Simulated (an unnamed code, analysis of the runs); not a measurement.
## Scatterers in a linear Ir chain

Wanted: T(E), conductance and thermopower of the chain with each of a few defects.

Program: the unnamed code. Level of theory: DFT PBE, plane waves, PAW; relaxation of a chain's period, in the first sound run; inputs show where later runs differ. Results are calculated unless marked as measured.

This is a report of a sequence of runs, with most program output left out.

### Step 1. Starting point

The cell holds 1 atom: 1 Ir. Its edges and angles: a = 7.500 Å, b = 7.500 Å, c = 2.623 Å, α = 90.0°, β = 90.0°, γ = 90.0°. Vacuum lies along a and b. The structure's axis is c.

### Step 2. Relaxing the period

Band widths follow the bond lengths, so the chain is relaxed first. The atoms and the third cell vector are free; the box across stays fixed as vacuum. Moments are seeded so that a magnetic state can form if it lies lower. A Fermi-Dirac smearing is set since the result may be a metal. The pressure printed is a third of the stress's trace over the whole box, vacuum included; only the stress along the axis is relaxed.

input.yaml

```yaml
crystal:
  lattice:
    - [7.5, 0.0, 0.0]
    - [0.0, 7.5, 0.0]
    - [0.0, 0.0, 2.6226]
  atoms:
    - { symbol: Ir, position: [0.5, 0.5, 0.0], spin: 1.0 }
magnetization:
  spin_polarized: true
kpoints:
  mp_grid: { grid: [1, 1, 31] }
scf:
  occupations: { method: fermi_dirac, width: 0.05 }
hamiltonian:
  xc: pbe
relax:
  cell: { fix: [a, b, alpha, beta, gamma] }
  max_steps: 60
```

On the command line:

```bash
$ dft run input.yaml --threads 4 --pin off --max-ram 8192MiB --backend cpu --events-out ev --progress --plain --runs-dir out
```

The job ended after 8.4 s (4 threads of Arm Neoverse V1, shared host; peak memory 0.4 GiB).

The steps of the relaxation:

```csv
step,energy less that of the first step (eV),largest force component (eV/Å),pressure (GPa),volume (Å³)
1,0.0000,0.0000,-2.87,147.52
2,-0.3650,0.0000,-2.65,140.33
3,-0.6503,0.0000,-1.54,133.14
4,-0.6983,0.0000,0.93,126.07
5,-0.7198,0.0000,-0.08,128.42
6*,-0.7181,0.0000,-0.08,128.42
```

Relaxation steps marked * repeat the geometry before them on a plane-wave basis chosen anew for their cell, so energy and pressure can jump there.

```csv
cell as run,before,after,change
c (Å),2.623,2.283,-12.9 %
```

The relaxed structure:

```xyz
1
Lattice="7.5000 0.0000 0.0000 0.0000 7.5000 0.0000 0.0000 0.0000 2.2830" Properties=species:S:1:pos:R:3
Ir    3.7500    3.7500    0.0000
```

Numbers from this step:

```
energy at zero smearing    : -11931.4996 eV
total moment               : 0.6438 μB
absolute moment            : 0.6454 μB
cell length along the wire : 2.283 Å
```

Site moment by atom:

```csv
atom,site moment (μB)
Ir1,0.457
```

The cell's length comes to 2.283 Å with an absolute moment of 0.65 μB a cell. That is -13 % against the start, more than a small adjustment.

The cell shrank by 12.9 % in its periodic edges.

### Step 3. The perfect wire

This step: DFT PBE, plane waves, PAW; channels and complex bands of a perfect chain (unnamed code).

At the relaxed period the Bloch states of the perfect chain are found at each energy: those that move forward count the open channels, and those that decay describe how a disturbance dies away inside the wire itself. An energy step of 0.035 eV is under the 0.039 eV that the program asks for its thermal average at 300 K.

input.yaml, the sections that differ from step 2:

```yaml
crystal:
  lattice:
    - [7.5, 0.0, 0.0]
    - [0.0, 7.5, 0.0]
    - [0.0, 0.0, 2.2830004037]
  atoms:
    - { symbol: Ir, position: [0.5, 0.5, 0.0], spin: 0.46 }
kpoints:
  mp_grid: { grid: [1, 1, 36] }
output:
  transmission:
    e_range: [-2, 2]
    de: 0.035
    kmesh: [1, 1]
    reduced_basis: true
    leads: [[0, 0]]
# magnetization, scf, hamiltonian: as in step 2
# relax: removed
```

It took 15 s on 4 threads; peak memory 0.42 GiB.

This step gave:

| Property | Result |
| --- | --- |
| energy at zero smearing | -11931.5007 eV |
| total moment | 0.6633 μB |
| absolute moment | 0.6662 μB |
| channels at the energy nearest the Fermi level, spin up | 4 |
| channels at the energy nearest the Fermi level, spin down | 6 |
| conductance of the lead as this run defines it | 5.000 G₀ |
| band gap | 0 eV |

The open channels of the lead by energy, zero at the Fermi level:

```csv
energy (eV),spin up,spin down
-2.000,4,3
-1.895,4,4
-1.790,6,4
-1.685,6,4
-1.615,6,4
-1.510,6,4
-1.405,6,4
-1.300,6,6
-1.195,6,6
-1.090,6,6
-0.985,6,6
-0.915,6,6
-0.810,6,6
-0.705,6,6
-0.600,6,6
-0.495,6,6
-0.390,6,6
-0.285,4,6
-0.215,4,6
-0.110,4,6
-0.005,4,6
0.100,4,6
0.205,4,6
0.310,4,4
0.415,4,4
0.485,4,4
0.590,4,4
0.695,3,4
0.800,3,4
0.905,3,4
1.010,3,4
1.115,3,4
1.185,3,3
1.290,3,3
1.395,3,3
1.500,3,3
1.605,3,3
1.710,3,3
1.815,3,3
1.885,3,3
```

Spin up; the slowest values at each energy, most degenerate partners merged, listed up to 1.5 1/Å. Table of Im kz of the slowest decaying states by energy, zero at the Fermi level:

```csv
energy (eV),decay 1 (Å⁻¹),decay 2 (Å⁻¹),decay 3 (Å⁻¹),decay 4 (Å⁻¹)
-2.000,0.310,0.315,1.35,1.39
-1.790,1.33,1.37,-,-
-1.615,1.31,1.35,1.50,-
-1.405,1.29,1.33,1.48,-
-1.195,1.27,1.31,1.46,-
-0.985,1.25,1.29,1.44,-
-0.810,1.23,1.27,1.42,-
-0.600,1.21,1.25,1.40,-
-0.390,1.19,1.22,1.38,-
-0.215,0.202,0.202,1.17,1.20
-0.005,0.349,0.349,1.14,1.18
0.205,0.441,0.441,1.12,1.16
0.415,0.510,0.511,1.10,1.13
0.590,0.557,0.557,1.08,1.11
0.800,0.130,0.605,0.605,1.05
1.010,0.218,0.645,0.645,1.03
1.185,0.267,0.674,0.675,1.01
1.395,0.312,0.706,0.706,0.979
1.605,0.348,0.733,0.733,0.953
1.815,0.379,0.758,0.758,0.926
```

Spin down; the slowest values at each energy, most degenerate partners merged, listed up to 1.5 1/Å. Im kz of the slowest decaying states against energy, zero at the Fermi level:

```csv
energy (eV),decay 1 (Å⁻¹),decay 2 (Å⁻¹),decay 3 (Å⁻¹),decay 4 (Å⁻¹)
-2.000,0.120,0.593,0.597,1.36
-1.790,0.499,0.504,1.34,1.37
-1.615,0.400,0.406,1.32,1.35
-1.405,0.220,0.230,1.30,1.33
-1.195,1.28,1.31,1.46,-
-0.985,1.26,1.29,1.44,-
-0.810,1.24,1.27,1.43,-
-0.600,1.22,1.25,1.41,-
-0.390,1.20,1.23,1.39,-
-0.215,1.18,1.21,1.37,-
-0.005,1.15,1.18,1.35,-
0.205,1.13,1.16,1.33,-
0.415,0.240,0.241,1.11,1.14
0.590,0.348,0.348,1.09,1.11
0.800,0.436,0.436,1.06,1.09
1.010,0.503,0.503,1.04,1.06
1.185,0.0648,0.548,0.548,1.01
1.395,0.185,0.594,0.594,0.989
1.605,0.248,0.633,0.633,0.962
1.815,0.295,0.667,0.667,0.935
```

By hand: the program gives 6.8872 × 10^14 S/m² over the cell's cross-section of 56.25 Å² = 5.625 × 10^-19 m², so one cell conducts 3.874 × 10^-4 S. Divided by G0 = 2e²/h = 7.748 × 10^-5 S this is 5.00 G0, a resistance of 2.58 kΩ.

At the computed energy nearest the Fermi level there are 4 spin-up and 6 spin-down channels, and the thermal average gives 5.00 G₀.

### Step 4. The open system

This step: DFT PBE, plane waves, PAW; transmission of a junction in a chain (unnamed code).

System of this step: linear Ir chain, one atom moved sideways, not relaxed. The cell holds 12 atoms: 12 Ir. Cell: a = 7.500 Å, b = 7.500 Å, c = 27.396 Å, α = 90.0°, β = 90.0°, γ = 90.0°. Regions: held atoms, 8 atoms (8 Ir); free atoms, 4 atoms (4 Ir). Vacuum lies along a and b. The structure's axis is c.

The cell is now read as a scatterer between two semi-infinite leads, named by two sites one period apart. The scattering states in its self-consistent potential are matched to the leads' states at each energy. One point across is taken, as for a wire in vacuum.

input.yaml

```yaml
crystal:
  lattice:
    - [7.5, 0.0, 0.0]
    - [0.0, 7.5, 0.0]
    - [0.0, 0.0, 27.3960048445]
  atoms:
    - { symbol: Ir, position: [0.5, 0.5, 0.0], spin: 0.46 }
    - { symbol: Ir, position: [0.5, 0.5, 0.083333333], spin: 0.46 }
    - { symbol: Ir, position: [0.5, 0.5, 0.166666667], spin: 0.46 }
    - { symbol: Ir, position: [0.5, 0.5, 0.25], spin: 0.46 }
    - { symbol: Ir, position: [0.5, 0.5, 0.333333333], spin: 0.46 }
    - { symbol: Ir, position: [0.5, 0.5, 0.416666667], spin: 0.46 }
    - { symbol: Ir, position: [0.66, 0.5, 0.5], spin: 0.46 }
    - { symbol: Ir, position: [0.5, 0.5, 0.583333333], spin: 0.46 }
    - { symbol: Ir, position: [0.5, 0.5, 0.666666667], spin: 0.46 }
    - { symbol: Ir, position: [0.5, 0.5, 0.75], spin: 0.46 }
    - { symbol: Ir, position: [0.5, 0.5, 0.833333333], spin: 0.46 }
    - { symbol: Ir, position: [0.5, 0.5, 0.916666667], spin: 0.46 }
magnetization:
  spin_polarized: true
kpoints:
  mp_grid: { grid: [1, 1, 5] }
scf:
  occupations: { method: fermi_dirac, width: 0.05 }
hamiltonian:
  xc: pbe
output:
  transmission:
    e_range: [-2, 2]
    de: 0.035
    kmesh: [1, 1]
    reduced_basis: true
    leads: [[11, 0]]
  dos: { projected: true, e_range: [-4, 3] }
  write_potential: true
  write_density: true
  volumetric_format: npy
  elf: true
```

Elapsed: 2.1 min, on 4 threads; peak memory 4 GiB; 8.1 min of CPU time.

Numbers from this step:

| Item | Value |
| --- | --- |
| energy at zero smearing | -143177.8166 eV |
| total moment | 8.307 μB |
| absolute moment | 8.478 μB |
| transmission at the energy nearest the Fermi level, spin up | 1.339 |
| transmission at the energy nearest the Fermi level, spin down | 3.506 |
| step of the lead's Hamiltonian | 104.4 meV |
| conductance of the junction | 2.408 G₀ |

The transmission by energy, zero at the Fermi level:

```csv
energy (eV),spin up,spin down
-2.000,2.24,1.08
-1.790,2.56,1.38
-1.615,2.89,1.69
-1.405,3.14,2.31
-1.230,3.52,2.78
-1.195,3.59,2.74
-1.160,3.61,2.72
-0.985,3.47,2.98
-0.810,3.55,3.09
-0.600,2.87,3.11
-0.390,3.01,3.23
-0.215,1.78,3.45
-0.075,1.41,3.58
-0.005,1.34,3.51
0.205,1.25,3.24
0.415,1.26,2.09
0.590,1.11,1.68
0.800,1.06,1.41
1.010,1.10,1.28
1.185,1.12,1.11
1.395,1.11,1.09
1.605,1.08,1.09
1.815,1.03,1.13
```

Table of open channels of the lead by energy, zero at the Fermi level:

```csv
energy (eV),spin up,spin down
-2.000,4,3
-1.895,4,4
-1.790,4,4
-1.685,6,4
-1.615,6,4
-1.510,6,4
-1.405,6,4
-1.300,6,6
-1.195,6,6
-1.090,6,4
-0.985,6,6
-0.915,6,6
-0.810,6,6
-0.705,6,6
-0.600,6,6
-0.495,6,6
-0.390,6,6
-0.285,6,6
-0.215,6,6
-0.110,4,6
-0.005,4,6
0.100,4,6
0.205,4,6
0.310,4,4
0.415,4,4
0.485,4,4
0.590,4,4
0.695,4,4
0.800,4,4
0.905,3,4
1.010,3,4
1.115,3,3
1.185,3,3
1.290,3,3
1.395,3,3
1.500,3,3
1.605,3,3
1.710,3,3
1.815,3,3
1.885,3,3
```

Projected DOS an atom over height of the atomic layer and energy from the Fermi level. Layers: Ir Ir Ir Ir Ir Ir Ir Ir Ir Ir Ir Ir (hydrogen named only where alone); broadened by a Gaussian of 0.15 eV, since few k-points sample the long cell.

Values in states/eV, 22 rows by 12 columns, each cell a mean:
```
0.27 0.45 0.70 0.76 0.77 0.66 0.48 0.66 0.77 0.76 0.70 0.45
0.50 0.64 0.88 0.99 0.91 0.70 0.49 0.70 0.91 0.99 0.88 0.64
0.92 0.84 0.89 1.02 1.00 1.01 1.01 1.01 1.00 1.02 0.89 0.84
1.62 1.20 0.93 1.19 1.30 1.48 1.61 1.48 1.30 1.19 0.93 1.20
1.98 1.69 1.53 1.64 1.80 2.09 2.22 2.09 1.80 1.64 1.53 1.69
2.03 2.16 2.17 1.93 2.10 2.30 2.40 2.30 2.10 1.93 2.17 2.16
2.28 2.33 2.30 2.18 2.36 2.83 3.12 2.83 2.36 2.18 2.30 2.33
3.36 3.06 2.78 3.28 2.99 3.40 3.73 3.40 2.99 3.28 2.78 3.06
2.81 2.64 2.70 2.88 2.47 3.33 3.57 3.33 2.47 2.88 2.70 2.64
2.81 2.74 3.03 2.77 2.59 3.36 3.89 3.36 2.59 2.77 3.03 2.74
3.52 3.25 3.10 3.44 3.34 3.13 4.19 3.13 3.34 3.44 3.10 3.25
3.31 2.88 2.91 2.94 3.42 2.91 3.70 2.91 3.42 2.94 2.91 2.88
2.50 2.77 2.91 2.65 3.00 2.48 2.84 2.48 3.00 2.65 2.91 2.77
1.93 2.68 2.61 2.50 1.95 1.95 2.18 1.95 1.95 2.50 2.61 2.68
0.94 1.52 1.20 1.51 0.92 1.31 1.47 1.31 0.92 1.51 1.20 1.52
0.90 1.01 0.91 1.06 0.62 1.23 1.38 1.23 0.62 1.06 0.91 1.01
0.99 0.56 0.86 0.79 0.57 1.21 1.16 1.21 0.57 0.79 0.86 0.56
0.74 0.44 0.69 0.55 0.46 0.92 0.86 0.92 0.46 0.55 0.69 0.44
0.43 0.87 0.88 0.41 0.84 0.95 0.79 0.95 0.84 0.41 0.88 0.87
0.46 0.97 0.92 0.36 1.08 1.01 0.58 1.01 1.08 0.36 0.92 0.97
1.24 0.83 0.57 0.76 1.33 0.98 0.44 0.98 1.33 0.76 0.57 0.83
1.72 0.84 0.50 1.13 1.52 1.08 0.54 1.08 1.52 1.13 0.50 0.84
```
Columns: height of the atomic layer (Å) from 0 to 25.1; rows upwards: energy from the Fermi level (eV) from -3.98 to 1.47.

Site moment by atom:

```csv
atom,site moment (μB)
Ir1,0.293
Ir2,0.500
Ir3,0.617
Ir4,0.375
Ir5,0.320
Ir6,0.584
Ir7,0.973
Ir8,0.584
Ir9,0.320
Ir10,0.375
Ir11,0.617
Ir12,0.500
```

Spin density in the ca plane at fractional y = 0.500, with atoms of Ir within 0.2 Å of it.

Ten even steps from '0' (-0.02 e/Å³) to '9' (0.28 e/Å³), each cell a mean:
```
00000000000000000000000000000000000000000000
00000000000000000000000000000000000000000000
00000011000000000000000000000000000000000000
00000122100000000000000000000000000000000000
00001255310000000000000000000000000000000000
00002577620000000000000000000000000000000000
11003999930011100011100011100012110011110001
43102688620034210134200125310126520014521013
76200255200268410046200027410138830026721013
66410011001467420014110004100146531024521000
65310000001356420015210116200148631026621002
65210000000256310026310137410138720026721014
22100000000122100012210012210013310012310001
11100000000011000001100001000011100001100000
00000000000000000000000000000000000000000000
00000000000000000000000000000000000000000000
00000000000000000000000000000000000000000000
00000000000000000000000000000000000000000000
00000000000000000000000000000000000000000000
00000000000000000000000000000000000000000000
```
Columns run along c (16.0 Å, from fractional 0.42 to 1.00 of the cell), rows up along a (7.5 Å). Atoms in or near the plane, at fractional coordinates: Ir at (0.42, 0.50), Ir at (0.50, 0.66), Ir at (0.58, 0.50), Ir at (0.67, 0.50), Ir at (0.75, 0.50), Ir at (0.83, 0.50), Ir at (0.92, 0.50).

Electrostatic potential energy in the ca plane at fractional y = 0.500, with atoms of Ir within 0.2 Å of it. With pseudopotentials it is smooth inside the atoms' cores, unlike the true potential.

Ten even steps from '0' (-71 eV) to '9' (4 eV), each cell a mean:
```
99999999999999999999999999999999999999999999
99999999999999999999999999999999999999999999
99999999999999999999999999999999999999999999
99999988899999999999999999999999999999999999
99998644689999999999999999999999999999999999
99997300379999999999999999999999999999999999
89986100168998999998999998999998899998899999
56787300268765789865689865688875578875578876
11478644688411268520258620157731147741137741
00268988997200047300037400036510026610015620
00379999997300157400047510037610026620026730
33689999998633478743478743468853368863358863
77899999999887899987899987889987889987789988
99999999999999999999999999999999999999999999
99999999999999999999999999999999999999999999
99999999999999999999999999999999999999999999
99999999999999999999999999999999999999999999
99999999999999999999999999999999999999999999
99999999999999999999999999999999999999999999
99999999999999999999999999999999999999999999
```
Columns run along c (16.0 Å, from fractional 0.42 to 1.00 of the cell; values clipped at the 3rd and 97th percentile), rows up along a (7.5 Å). Atoms in or near the plane, at fractional coordinates: Ir at (0.42, 0.50), Ir at (0.50, 0.66), Ir at (0.58, 0.50), Ir at (0.67, 0.50), Ir at (0.75, 0.50), Ir at (0.83, 0.50), Ir at (0.92, 0.50).

ELF in the ca plane at fractional y = 0.500, with atoms of Ir within 0.2 Å of it. It is the smooth field of the valence electrons, not physical close to the nuclei.

Ten even steps from '0' (0.00) to '9' (0.65), each cell a mean:
```
00000122110000000000000000000000000000000000
00001233210000000000000000000000000000000000
00012344321000000000000000000000000000000000
11112455421111110111111111111111111111111111
33223588632233222222222222222223222222322222
44434899953444443334443334333344433334444433
55555977964555555445444445444445444444545544
77555899855567655467655467645457754557755546
99755688655799865699964599965589975579985579
68955555554986965796974796885696895597796588
89944555544898965798975698975598985589995589
99632333323699745589755579855579965469965558
55432111123455444456545555545545545445545545
44421000012344334444444444444444444444444444
33321000012333222333333333333333333233333333
22110000001122111122211122211122211112221112
11000000000011000011100001000001100001100001
00000000000000000000000000000000000000000000
00000000000000000000000000000000000000000000
00000011000000000000000000000000000000000000
```
Columns run along c (16.0 Å, from fractional 0.42 to 1.00 of the cell), rows up along a (7.5 Å). Atoms in or near the plane, at fractional coordinates: Ir at (0.42, 0.50), Ir at (0.50, 0.66), Ir at (0.58, 0.50), Ir at (0.67, 0.50), Ir at (0.75, 0.50), Ir at (0.83, 0.50), Ir at (0.92, 0.50).

By hand: the program gives 3.3164 × 10^14 S/m² over the cell's cross-section of 56.25 Å² = 5.625 × 10^-19 m², so one cell conducts 1.865 × 10^-4 S. Divided by G0 = 2e²/h = 7.748 × 10^-5 S this is 2.41 G0, a resistance of 5.36 kΩ.

The conductance is 2.41 G₀, with 4 spin-up and 6 spin-down channels open in the lead. The lead's Hamiltonian steps by 104.4 meV, which the program calls too much for a lead. The largest term of the program's error estimate is 6 %.

### Step 5. Landauer integrals

This step: Landauer integrals over the computed T(E), interpolated linearly between its energies (analysis of the runs above).

Conductance and thermopower are moments of T(E) over the thermal window; sliding the window along E stands for a gate that leaves T(E) rigid.

This step gave:

| Property | Result |
| --- | --- |
| conductance at 300 K, interpolated from T(E) | 2.407 G₀ |
| thermopower at 300 K | 3.915 μV/K |
| Lorenz number over L0 | 0.9954 |
| spin polarisation of the transmission | -44.68 % |

T(E) held rigid; rough near sharp steps of T(E). The conductance at 300 K by shift of the leads' level:

shift of the leads' level (eV), conductance at 300 K (G₀) and a bar from the least value:
```
    -1.65       2.20 ###############
    -1.55       2.48 ###################
    -1.40       2.75 ######################
    -1.30       3.01 ##########################
    -1.20       3.13 ############################
    -1.10       2.95 #########################
    -0.95       3.24 #############################
    -0.85       3.30 ##############################
    -0.75       3.25 #############################
    -0.65       3.10 ###########################
    -0.50       2.84 ########################
    -0.40       2.98 ##########################
    -0.30       2.85 ########################
    -0.15       2.55 ####################
    -0.05       2.47 ###################
     0.05       2.34 #################
     0.15       2.26 ################
     0.30       2.01 #############
     0.40       1.72 #########
     0.50       1.53 ######
     0.65       1.34 ###
     0.75       1.27 ##
     0.85       1.22 ##
     0.95       1.20 ##
     1.10       1.15 #
     1.20       1.11 
     1.30       1.10 
     1.40       1.10 
     1.55       1.09 
     1.65       1.09
```

T(E) held rigid; rough near sharp steps of T(E). Thermopower at 300 K against shift of the leads' level:

shift of the leads' level (eV), thermopower at 300 K (μV/K) and a bar from the least value:
```
     -1.6       -9.1 
     -1.4       -6.8 ####
     -1.2        0.4 ###############
     -1.0       -3.6 #########
     -0.8        1.1 ################
     -0.6        5.3 #######################
     -0.4       -1.9 ###########
     -0.2        4.9 ######################
      0.0        3.9 ####################
      0.2        3.8 ####################
      0.4       10.1 ##############################
      0.6        6.1 ########################
      0.8        2.6 ##################
      1.0        1.0 ################
      1.2        1.1 ################
      1.4        0.4 ###############
      1.6        0.3 ###############
```

The two levels move by half the bias each and T(E) is held rigid. Current from the zero-bias T(E) against bias:

```csv
bias (V),current from the zero-bias T(E) (μA)
0.000,0
0.100,18.6
0.200,37.2
0.300,55.8
0.400,74.5
0.500,93.3
0.600,112
0.700,131
0.800,149
0.900,167
1.000,184
1.100,201
1.200,218
1.300,235
1.400,252
1.500,270
1.600,287
1.700,305
1.800,322
1.900,340
2.000,357
```

By hand, Mott's formula: S = −(π²k²T/3e) d ln T/dE, and π²k²T/3e = 7.33 μV/K × eV at 300 K. The computed T is 4.99 at -0.075 eV and 4.61 at +0.065 eV (both spins added), so d ln T/dE ≈ -0.564 per eV and S ≈ 4.14 μV/K, against 3.91 from the integrals.

The thermopower is 3.91 μV/K. The Lorenz ratio is 1.00, where the Wiedemann-Franz law gives 1. Moving the level by up to 0.1 eV either way gives 2.3 to 3.9 μV/K.

(Part 1 of 3 ends here.)

[Logs are printed without paths, hosts, clocks, repeated set-up lines and the standing remarks that a program may print on its own settings, such as how far it seeks lower states.]

[Hosts, paths, dates, database ids (printed as entryN), source tags and the programs' standing remarks are cut or masked in the printed files.]
